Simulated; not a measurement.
# Deformation potentials of Ga2O3 (C2/m) by GW

Wanted: gap changes of Ga2O3 (C2/m) under several strains (per length; ions relaxed at each).

Program: an electronic-structure code. Level of theory: a semilocal functional, HSE06 and G0W0, plane waves, PAW. Results are calculated unless marked as measured.

Most raw output is cut from this account.

### Step 1. The starting structure

The structure is monoclinic, space group C2/m (No. 12). Conventional cell: a = 12.214 Å, b = 3.037 Å, c = 5.798 Å, α = 90.00°, β = 103.83°, γ = 90.00°. Nearest to Ga lie 4 O at 1.83 to 1.86 Å. Nearest to Ga lie 6 O at 1.94 to 2.07 Å. Nearest to O lie 3 Ga at 1.83 to 1.94 Å. Nearest to O lie 4 Ga at 1.86 to 2.07 Å. Nearest to O lie 3 Ga at 1.83 to 1.94 Å. Farther neighbours and most contacts between anions are not listed.

Structure file:

```cif
data_structure
_symmetry_space_group_name_H-M 'P 1'
_symmetry_Int_Tables_number 1
_cell_length_a 6.2930
_cell_length_b 6.2930
_cell_length_c 5.7981
_cell_angle_alpha 103.414
_cell_angle_beta 103.414
_cell_angle_gamma 27.928
_cell_volume 104.42
loop_
_atom_site_label
_atom_site_type_symbol
_atom_site_fract_x
_atom_site_fract_y
_atom_site_fract_z
_atom_site_occupancy
Ga1 Ga 0.09050 0.09050 0.79460 1
Ga2 Ga 0.90950 0.90950 0.20540 1
Ga3 Ga 0.65866 0.65866 0.31402 1
Ga4 Ga 0.34134 0.34134 0.68598 1
O5 O 0.16450 0.16450 0.10980 1
O6 O 0.83550 0.83550 0.89020 1
O7 O 0.17330 0.17330 0.56320 1
O8 O 0.82670 0.82670 0.43680 1
O9 O 0.49590 0.49590 0.25660 1
O10 O 0.50410 0.50410 0.74340 1
```

The start is a cell from the Crystallography Open Database.

### Step 2. Unstrained: relaxing the ions

A relaxation at this level of theory: leftover forces would pass straight into the levels.

This step: DFT, PBE, plane waves, PAW; PAW set soft_1.

input.yaml

```yaml
crystal:
  lattice:
    - [6.107, -1.51855, 0.0]
    - [6.107, 1.51855, 0.0]
    - [-1.3859888959, 0.0, 5.630008738]
  atoms:
    - { symbol: Ga, position: [0.0905, 0.0905, 0.7946] }
    - { symbol: Ga, position: [0.9095, 0.9095, 0.2054] }
    - { symbol: Ga, position: [0.65866, 0.65866, 0.31402] }
    - { symbol: Ga, position: [0.34134, 0.34134, 0.68598] }
    - { symbol: O, position: [0.1645, 0.1645, 0.1098] }
    - { symbol: O, position: [0.8355, 0.8355, 0.8902] }
    - { symbol: O, position: [0.1733, 0.1733, 0.5632] }
    - { symbol: O, position: [0.8267, 0.8267, 0.4368] }
    - { symbol: O, position: [0.4959, 0.4959, 0.2566] }
    - { symbol: O, position: [0.5041, 0.5041, 0.7434] }
kpoints:
  mp_grid: { grid: [6, 6, 4] }
hamiltonian:
  xc: pbe
  pseudopotentials: { kind: paw, paw: { folder: soft_1 } }
scf:
  occupations: { method: fermi_dirac, width: 0.02 }
relax:
  f_tol: 0.01
```

Launch:

```console
$ dft run input.yaml --threads 2 --pin off --max-ram 73728MiB --backend cuda --events-out ev --progress --plain --runs-dir out --devices 1 --max-vram 13GiB
```

It took 14 s on 1 × NVIDIA H100 80GB HBM3 (shared by 6 runs) with 2 threads of AMD EPYC 7R13 (Zen 3), shared host; peak memory 1 GiB.

Step by step:

```csv
step,energy less that of the first step (eV),largest force component (eV/Å)
1,0.0000,0.2037
2,-0.0110,0.1079
3,-0.0144,0.0411
4,-0.0147,0.0190
5,-0.0149,0.0146
6,-0.0149,0.0017
```

Forces are held to the 4 operations that the run works with; a distortion that breaks them can't arise in this run.

The atoms that moved most (Å):

| atom | dx | dy | dz | length |
| --- | --- | --- | --- | --- |
| O6 | -0.056 | 0.000 | 0.005 | 0.056 |
| O5 | 0.056 | 0.000 | -0.005 | 0.056 |
| O9 | 0.010 | 0.000 | -0.017 | 0.020 |
| O10 | -0.010 | 0.000 | 0.017 | 0.020 |
| O8 | 0.009 | 0.000 | 0.017 | 0.019 |
| O7 | -0.009 | 0.000 | -0.017 | 0.019 |
| Ga2 | -0.010 | 0.000 | -0.006 | 0.012 |
| Ga1 | 0.010 | 0.000 | 0.006 | 0.012 |

### Step 3. Unstrained: PBE

input.yaml

```yaml
crystal:
  lattice:
    - [6.107, -1.51855, 0.0]
    - [6.107, 1.51855, 0.0]
    - [-1.3859888959, 0.0, 5.630008738]
  atoms:
    - { symbol: Ga, position: [0.0914593687, 0.0914593687, 0.7957154615] }
    - { symbol: Ga, position: [0.9085406313, 0.9085406313, 0.2042845385] }
    - { symbol: Ga, position: [0.6592105673, 0.6592105673, 0.3132768836] }
    - { symbol: Ga, position: [0.3407894327, 0.3407894327, 0.6867231164] }
    - { symbol: O, position: [0.1689754798, 0.1689754798, 0.1089298327] }
    - { symbol: O, position: [0.8310245202, 0.8310245202, 0.8910701673] }
    - { symbol: O, position: [0.1722091171, 0.1722091171, 0.5602164702] }
    - { symbol: O, position: [0.8277908829, 0.8277908829, 0.4397835298] }
    - { symbol: O, position: [0.4964109738, 0.4964109738, 0.2536325964] }
    - { symbol: O, position: [0.5035890262, 0.5035890262, 0.7463674036] }
kpoints:
  mp_grid: { grid: [8, 8, 4] }
  band_path:
    path:
      - [0.0, 0.0, 0.0]
      - [-0.2663944, 0.2663944, 0.0]
      - [-0.7336056, -0.2663944, 0.0]
      - [-0.5, -0.5, 0.0]
      - [-0.5, -0.5, 0.5]
      - [-0.74186107, -0.25813893, 0.5]
      - [-0.25813893, 0.25813893, 0.5]
      - [0.0, 0.0, 0.5]
      - [-0.548372214, -0.451627786, 0.5]
    npoints: 1
hamiltonian:
  xc: pbe
  pseudopotentials: { kind: paw, paw: { folder: soft_1 } }
scf:
  occupations: { method: fermi_dirac, width: 0.02 }
  n_extra_bands: 7
output:
  eigenvalues: true
  forces: true
  stress: true
  write_density: true
  write_potential: true
  elf: true
  volumetric_format: npy
```

It took 26 s on 1 × NVIDIA H100 80GB HBM3 (shared by 6 runs) with 2 threads; peak memory 1.1 GiB.

This step gave:

- pressure: 8.383 GPa
- gap: 2.384 eV
- valence top at: k = (-0.548, -0.452, 0.500)
- conduction bottom at: Γ
- least direct gap: 2.415 eV

The gap is indirect, with the least direct gap 0.03 eV higher. The pressure of 8 GPa says that this functional would expand the cell; it is kept.

### Step 4. Unstrained: G0W0

G0W0 replaces the xc potential by the self-energy, built once from these orbitals. Only a window of levels is corrected, while the sums run over the empty bands that the input names. This step takes PAW set soft_1 files.

This step: G0W0 on PBE, plane waves, PAW; PAW set soft_1.

input.yaml, the sections that differ from step 3:

```yaml
kpoints:
  mp_grid: { grid: [4, 4, 2] }
scf:
  occupations: { method: fixed }
gw:
  n_empty_bands: 392
  ecut_chi: 140
  qp_bands: [v3, c3]
  qp_kpoints: band_edges
  screening: { model: contour_deformation }
# crystal, hamiltonian: as in step 3
# output: removed
```

It took 42 s on 1 × NVIDIA H100 80GB HBM3 (shared by 6 runs) with 2 threads; peak memory 1.7 GiB.

This step gave:

* bands summed: 436
* RPA ε∞ on this mesh (eigenvalues): 4.006, 4.220, 4.462
* plane waves in the screening matrix: 381
* q-points in the mesh: 32
* G0W0 gap on the mesh: 4.132 eV
* k of the valence top: -0.5, -0.5, -0.5
* k of the conduction bottom: 0, 0, 0
* starting gap on the mesh: 2.404 eV
* Z at the valence top: 0.7591
* Z at the conduction bottom: 0.8256
* least direct G0W0 gap on the computed points: 4.158 eV

The gap on the mesh goes from 2.40 eV to 4.13 eV, a correction of +1.73 eV. Between the two edge states, bare exchange in place of the xc potential would open the gap by 10.30 eV, and correlation takes back 8.57 eV.

### Step 5. Unstrained: HSE06

The screened hybrid is the usual rung above semilocal functionals: a quarter of exact exchange, cut off beyond a few ångström.

This step: DFT, HSE06, plane waves, PAW; PAW set soft_1.

Changes to input.yaml since step 4:

```diff
@@ -18,4 +18,16 @@
   mp_grid: { grid: [4, 4, 2] }
+  band_path:
+    path:
+      - [0.0, 0.0, 0.0]
+      - [-0.2663944, 0.2663944, 0.0]
+      - [-0.7336056, -0.2663944, 0.0]
+      - [-0.5, -0.5, 0.0]
+      - [-0.5, -0.5, 0.5]
+      - [-0.74186107, -0.25813893, 0.5]
+      - [-0.25813893, 0.25813893, 0.5]
+      - [0.0, 0.0, 0.5]
+      - [-0.548372214, -0.451627786, 0.5]
+    npoints: 1
 hamiltonian:
-  xc: pbe
+  xc: hse06
   pseudopotentials: { kind: paw, paw: { folder: soft_1 } }
@@ -23,7 +35,4 @@
   occupations: { method: fixed }
-gw:
-  n_empty_bands: 392
-  ecut_chi: 140
-  qp_bands: [v3, c3]
-  qp_kpoints: band_edges
-  screening: { model: contour_deformation }
+  n_extra_bands: 7
+output:
+  eigenvalues: true
```

Wall time 32 s (1 × NVIDIA H100 80GB HBM3 (shared by 6 runs) with 2 threads); peak memory 1.5 GiB; 41 s of CPU time.

This step gave:

```yaml
gap: 4.189 eV
valence_top_at: k = (-0.548, -0.452, 0.500)
conduction_bottom_at: Γ
least_direct_gap: 4.224 eV
exact_exchange_fraction: 0.25
```

The gap stands +1.80 eV against PBE.

### Step 6. Hydrostatic +3.0 %: relaxing the ions

This step: DFT, PBE, plane waves, PAW; PAW set soft_1.

The cell differs from the one that the last finished run ended in (a 6.293 → 6.482 Å, b 6.293 → 6.482 Å, c 5.798 → 5.972 Å).

input.yaml

```yaml
crystal:
  lattice:
    - [6.29021, -1.5641065, 0.0]
    - [6.29021, 1.5641065, 0.0]
    - [-1.4275685628, 0.0, 5.7989090001]
  atoms:
    - { symbol: Ga, position: [0.0914593687, 0.0914593687, 0.7957154615] }
    - { symbol: Ga, position: [0.9085406313, 0.9085406313, 0.2042845385] }
    - { symbol: Ga, position: [0.6592105673, 0.6592105673, 0.3132768836] }
    - { symbol: Ga, position: [0.3407894327, 0.3407894327, 0.6867231164] }
    - { symbol: O, position: [0.1689754798, 0.1689754798, 0.1089298327] }
    - { symbol: O, position: [0.8310245202, 0.8310245202, 0.8910701673] }
    - { symbol: O, position: [0.1722091171, 0.1722091171, 0.5602164702] }
    - { symbol: O, position: [0.8277908829, 0.8277908829, 0.4397835298] }
    - { symbol: O, position: [0.4964109738, 0.4964109738, 0.2536325964] }
    - { symbol: O, position: [0.5035890262, 0.5035890262, 0.7463674036] }
kpoints:
  mp_grid: { grid: [6, 6, 4] }
hamiltonian:
  xc: pbe
  pseudopotentials: { kind: paw, paw: { folder: soft_1 } }
scf:
  occupations: { method: fermi_dirac, width: 0.02 }
relax:
  f_tol: 0.01
```

The job ended after 18 s (1 × NVIDIA H100 80GB HBM3 (shared by 6 runs) with 2 threads; peak memory 1 GiB).

Step by step:

```
step  energy less that of the first step (eV)  largest force component (eV/Å)
   1                                   0.0000                          0.4244
   2                                  -0.0483                          0.2072
   3                                  -0.0610                          0.0938
   4                                  -0.0623                          0.0616
   5                                  -0.0630                          0.0147
   6                                  -0.0631                          0.0021
```

The run keeps the 4 symmetry operations that it works with, so distortions that break them were not tested.

The atoms that moved most (Å):

| atom | dx | dy | dz | length |
| --- | --- | --- | --- | --- |
| O6 | 0.118 | 0.000 | -0.009 | 0.119 |
| O5 | -0.118 | 0.000 | 0.009 | 0.119 |
| O8 | -0.019 | 0.000 | -0.040 | 0.044 |
| O7 | 0.019 | 0.000 | 0.040 | 0.044 |
| O9 | -0.026 | 0.000 | 0.024 | 0.035 |
| O10 | 0.026 | 0.000 | -0.024 | 0.035 |
| Ga1 | -0.022 | 0.000 | -0.003 | 0.022 |
| Ga2 | 0.022 | 0.000 | 0.003 | 0.022 |

Final coordinates:

```cif
data_structure
_symmetry_space_group_name_H-M 'P 1'
_symmetry_Int_Tables_number 1
_cell_length_a 6.4818
_cell_length_b 6.4818
_cell_length_c 5.9720
_cell_angle_alpha 103.414
_cell_angle_beta 103.414
_cell_angle_gamma 27.928
_cell_volume 114.11
loop_
_atom_site_label
_atom_site_type_symbol
_atom_site_fract_x
_atom_site_fract_y
_atom_site_fract_z
_atom_site_occupancy
Ga1 Ga 0.08966 0.08966 0.79515 1
Ga2 Ga 0.91034 0.91034 0.20485 1
Ga3 Ga 0.65780 0.65780 0.31457 1
Ga4 Ga 0.34220 0.34220 0.68543 1
O5 O 0.15975 0.15975 0.11046 1
O6 O 0.84025 0.84025 0.88954 1
O7 O 0.17452 0.17452 0.56708 1
O8 O 0.82548 0.82548 0.43292 1
O9 O 0.49484 0.49484 0.25780 1
O10 O 0.50516 0.50516 0.74220 1
```

### Step 7. Hydrostatic +3.0 %: PBE

input.yaml

```yaml
crystal:
  lattice:
    - [6.29021, -1.5641065, 0.0]
    - [6.29021, 1.5641065, 0.0]
    - [-1.4275685628, 0.0, 5.7989090001]
  atoms:
    - { symbol: Ga, position: [0.0896569586, 0.0896569586, 0.7951512165] }
    - { symbol: Ga, position: [0.9103430414, 0.9103430414, 0.2048487835] }
    - { symbol: Ga, position: [0.6578009817, 0.6578009817, 0.3145686163] }
    - { symbol: Ga, position: [0.3421990183, 0.3421990183, 0.6854313837] }
    - { symbol: O, position: [0.1597469846, 0.1597469846, 0.1104589262] }
    - { symbol: O, position: [0.8402530154, 0.8402530154, 0.8895410738] }
    - { symbol: O, position: [0.1745185352, 0.1745185352, 0.5670763865] }
    - { symbol: O, position: [0.8254814648, 0.8254814648, 0.4329236135] }
    - { symbol: O, position: [0.4948447229, 0.4948447229, 0.2578016994] }
    - { symbol: O, position: [0.5051552771, 0.5051552771, 0.7421983006] }
kpoints:
  mp_grid: { grid: [8, 8, 4] }
  band_path:
    path:
      - [0.0, 0.0, 0.0]
      - [-0.2663944, 0.2663944, 0.0]
      - [-0.7336056, -0.2663944, 0.0]
      - [-0.5, -0.5, 0.0]
      - [-0.5, -0.5, 0.5]
      - [-0.74186107, -0.25813893, 0.5]
      - [-0.25813893, 0.25813893, 0.5]
      - [0.0, 0.0, 0.5]
      - [-0.548372214, -0.451627786, 0.5]
    npoints: 1
hamiltonian:
  xc: pbe
  pseudopotentials: { kind: paw, paw: { folder: soft_1 } }
scf:
  occupations: { method: fermi_dirac, width: 0.02 }
  n_extra_bands: 7
output:
  eigenvalues: true
  forces: true
  stress: true
```

Elapsed: 19 s, on 1 × NVIDIA H100 80GB HBM3 (shared by 6 runs) with 2 threads; peak memory 1 GiB; 33 s of CPU time.

Numbers from this step:

```
pressure             : -5.817 GPa
gap                  : 1.713 eV
valence top at       : k = (-0.548, -0.452, 0.500)
conduction bottom at : Γ
least direct gap     : 1.744 eV
```

The gap is indirect, with the least direct gap 0.03 eV higher. The pressure of -6 GPa says that this functional would shrink the cell; it is kept.

### Step 8. Hydrostatic +3.0 %: G0W0

This step: G0W0 on PBE, plane waves, PAW; PAW set soft_1.

input.yaml, the sections that differ from step 7:

```yaml
kpoints:
  mp_grid: { grid: [4, 4, 2] }
scf:
  occupations: { method: fixed }
gw:
  n_empty_bands: 392
  ecut_chi: 140
  qp_bands: [v3, c3]
  qp_kpoints: band_edges
  screening: { model: contour_deformation }
# crystal, hamiltonian: as in step 7
# output: removed
```

Wall time 38 s (1 × NVIDIA H100 80GB HBM3 (shared by 6 runs) with 2 threads); peak memory 1.8 GiB.

Numbers from this step:

```
bands summed                                 : 436
RPA ε∞ on this mesh (eigenvalues)            : 4.424, 4.593, 5.132
plane waves in the screening matrix          : 431
G0W0 gap on the mesh                         : 3.234 eV
k of the valence top                         : -0.5, -0.5, -0.5
k of the conduction bottom                   : 0, 0, 0
starting gap on the mesh                     : 1.719 eV
least direct G0W0 gap on the computed points : 3.266 eV
```

The gap on the mesh goes from 1.72 eV to 3.23 eV, a correction of +1.51 eV. Between the two edge states, bare exchange in place of the xc potential would open the gap by 10.03 eV, and correlation takes back 8.51 eV.

### Step 9. Hydrostatic +3.0 %: HSE06

This step: DFT, HSE06, plane waves, PAW; PAW set soft_1.

Changes to input.yaml since step 8:

```diff
@@ -18,4 +18,16 @@
   mp_grid: { grid: [4, 4, 2] }
+  band_path:
+    path:
+      - [0.0, 0.0, 0.0]
+      - [-0.2663944, 0.2663944, 0.0]
+      - [-0.7336056, -0.2663944, 0.0]
+      - [-0.5, -0.5, 0.0]
+      - [-0.5, -0.5, 0.5]
+      - [-0.74186107, -0.25813893, 0.5]
+      - [-0.25813893, 0.25813893, 0.5]
+      - [0.0, 0.0, 0.5]
+      - [-0.548372214, -0.451627786, 0.5]
+    npoints: 1
 hamiltonian:
-  xc: pbe
+  xc: hse06
   pseudopotentials: { kind: paw, paw: { folder: soft_1 } }
@@ -23,7 +35,4 @@
   occupations: { method: fixed }
-gw:
-  n_empty_bands: 392
-  ecut_chi: 140
-  qp_bands: [v3, c3]
-  qp_kpoints: band_edges
-  screening: { model: contour_deformation }
+  n_extra_bands: 7
+output:
+  eigenvalues: true
```

Wall time 32 s (1 × NVIDIA H100 80GB HBM3 (shared by 6 runs) with 2 threads); peak memory 1.6 GiB; 44 s of CPU time.

This step gave:

```yaml
gap: 3.473 eV
valence_top_at: k = (-0.548, -0.452, 0.500)
conduction_bottom_at: Γ
least_direct_gap: 3.495 eV
```

The gap stands +1.76 eV against PBE.

### Step 10. Hydrostatic +1.0 %: relaxing the ions

This step: DFT, PBE, plane waves, PAW; PAW set soft_1.

The cell differs from the one that the last finished run ended in (a 6.482 → 6.356 Å, b 6.482 → 6.356 Å, c 5.972 → 5.856 Å).

input.yaml

```yaml
crystal:
  lattice:
    - [6.16807, -1.5337355, 0.0]
    - [6.16807, 1.5337355, 0.0]
    - [-1.3998487849, 0.0, 5.6863088254]
  atoms:
    - { symbol: Ga, position: [0.0914593687, 0.0914593687, 0.7957154615] }
    - { symbol: Ga, position: [0.9085406313, 0.9085406313, 0.2042845385] }
    - { symbol: Ga, position: [0.6592105673, 0.6592105673, 0.3132768836] }
    - { symbol: Ga, position: [0.3407894327, 0.3407894327, 0.6867231164] }
    - { symbol: O, position: [0.1689754798, 0.1689754798, 0.1089298327] }
    - { symbol: O, position: [0.8310245202, 0.8310245202, 0.8910701673] }
    - { symbol: O, position: [0.1722091171, 0.1722091171, 0.5602164702] }
    - { symbol: O, position: [0.8277908829, 0.8277908829, 0.4397835298] }
    - { symbol: O, position: [0.4964109738, 0.4964109738, 0.2536325964] }
    - { symbol: O, position: [0.5035890262, 0.5035890262, 0.7463674036] }
kpoints:
  mp_grid: { grid: [6, 6, 4] }
hamiltonian:
  xc: pbe
  pseudopotentials: { kind: paw, paw: { folder: soft_1 } }
scf:
  occupations: { method: fermi_dirac, width: 0.02 }
relax:
  f_tol: 0.01
```

Run time: 4.8 s. Hardware: 1 × NVIDIA H100 80GB HBM3 (shared by 6 runs) with 2 threads; peak memory 1 GiB.

Step by step:

| step | energy less that of the first step (eV) | largest force component (eV/Å) |
| --- | --- | --- |
| 1 | 0.0000 | 0.1589 |
| 2 | -0.0060 | 0.0737 |
| 3 | -0.0078 | 0.0337 |
| 4 | -0.0079 | 0.0184 |
| 5 | -0.0080 | 0.0055 |

Forces are held to the 4 operations that the run works with; a distortion that breaks them can't arise in this run.

The atoms that moved most (Å):

```
atom      dx     dy      dz  length
  O6   0.041  0.000  -0.002   0.041
  O5  -0.041  0.000   0.002   0.041
  O8  -0.007  0.000  -0.013   0.015
  O7   0.007  0.000   0.013   0.015
  O9  -0.008  0.000   0.010   0.013
 O10   0.008  0.000  -0.010   0.013
 Ga1  -0.008  0.000  -0.002   0.008
 Ga2   0.008  0.000   0.002   0.008
```

### Step 11. Hydrostatic +1.0 %: PBE

input.yaml

```yaml
crystal:
  lattice:
    - [6.16807, -1.5337355, 0.0]
    - [6.16807, 1.5337355, 0.0]
    - [-1.3998487849, 0.0, 5.6863088254]
  atoms:
    - { symbol: Ga, position: [0.0907864585, 0.0907864585, 0.7952893005] }
    - { symbol: Ga, position: [0.9092135415, 0.9092135415, 0.2047106995] }
    - { symbol: Ga, position: [0.658736221, 0.658736221, 0.3138581315] }
    - { symbol: Ga, position: [0.341263779, 0.341263779, 0.6861418685] }
    - { symbol: O, position: [0.1656757982, 0.1656757982, 0.1092633933] }
    - { symbol: O, position: [0.8343242018, 0.8343242018, 0.8907366067] }
    - { symbol: O, position: [0.1730499566, 0.1730499566, 0.5625443198] }
    - { symbol: O, position: [0.8269500434, 0.8269500434, 0.4374556802] }
    - { symbol: O, position: [0.4959829563, 0.4959829563, 0.2554543303] }
    - { symbol: O, position: [0.5040170437, 0.5040170437, 0.7445456697] }
kpoints:
  mp_grid: { grid: [8, 8, 4] }
  band_path:
    path:
      - [0.0, 0.0, 0.0]
      - [-0.2663944, 0.2663944, 0.0]
      - [-0.7336056, -0.2663944, 0.0]
      - [-0.5, -0.5, 0.0]
      - [-0.5, -0.5, 0.5]
      - [-0.74186107, -0.25813893, 0.5]
      - [-0.25813893, 0.25813893, 0.5]
      - [0.0, 0.0, 0.5]
      - [-0.548372214, -0.451627786, 0.5]
    npoints: 1
hamiltonian:
  xc: pbe
  pseudopotentials: { kind: paw, paw: { folder: soft_1 } }
scf:
  occupations: { method: fermi_dirac, width: 0.02 }
  n_extra_bands: 7
output:
  eigenvalues: true
  forces: true
  stress: true
  write_density: true
  write_potential: true
  elf: true
  volumetric_format: npy
```

Wall time 20 s (1 × NVIDIA H100 80GB HBM3 (shared by 6 runs) with 2 threads); peak memory 1.1 GiB; 35 s of CPU time.

This step gave:

```yaml
pressure: 3.037 GPa
gap: 2.154 eV
valence_top_at: k = (-0.548, -0.452, 0.500)
conduction_bottom_at: Γ
least_direct_gap: 2.189 eV
```

The gap is indirect, with the least direct gap 0.03 eV higher.

(Part 1 of 3 ends here.)

[Paths, hosts, dates, memory and timing lines, banners, echoed tables and standing remarks are left out of the program output.]

[Logs are printed without paths, hosts, clocks, repeated set-up lines and the standing remarks that a program may print on its own settings, such as how far it seeks lower states.]

[Runs of the session that timed out or met a known fault of the program may be left out.]

[Cells called generated may have been cut or substituted from an entry of the Crystallography Open Database or the Materials Project.]

[Hosts, paths, dates, database ids (printed as entryN), source tags and the programs' standing remarks are cut or masked in the printed files.]
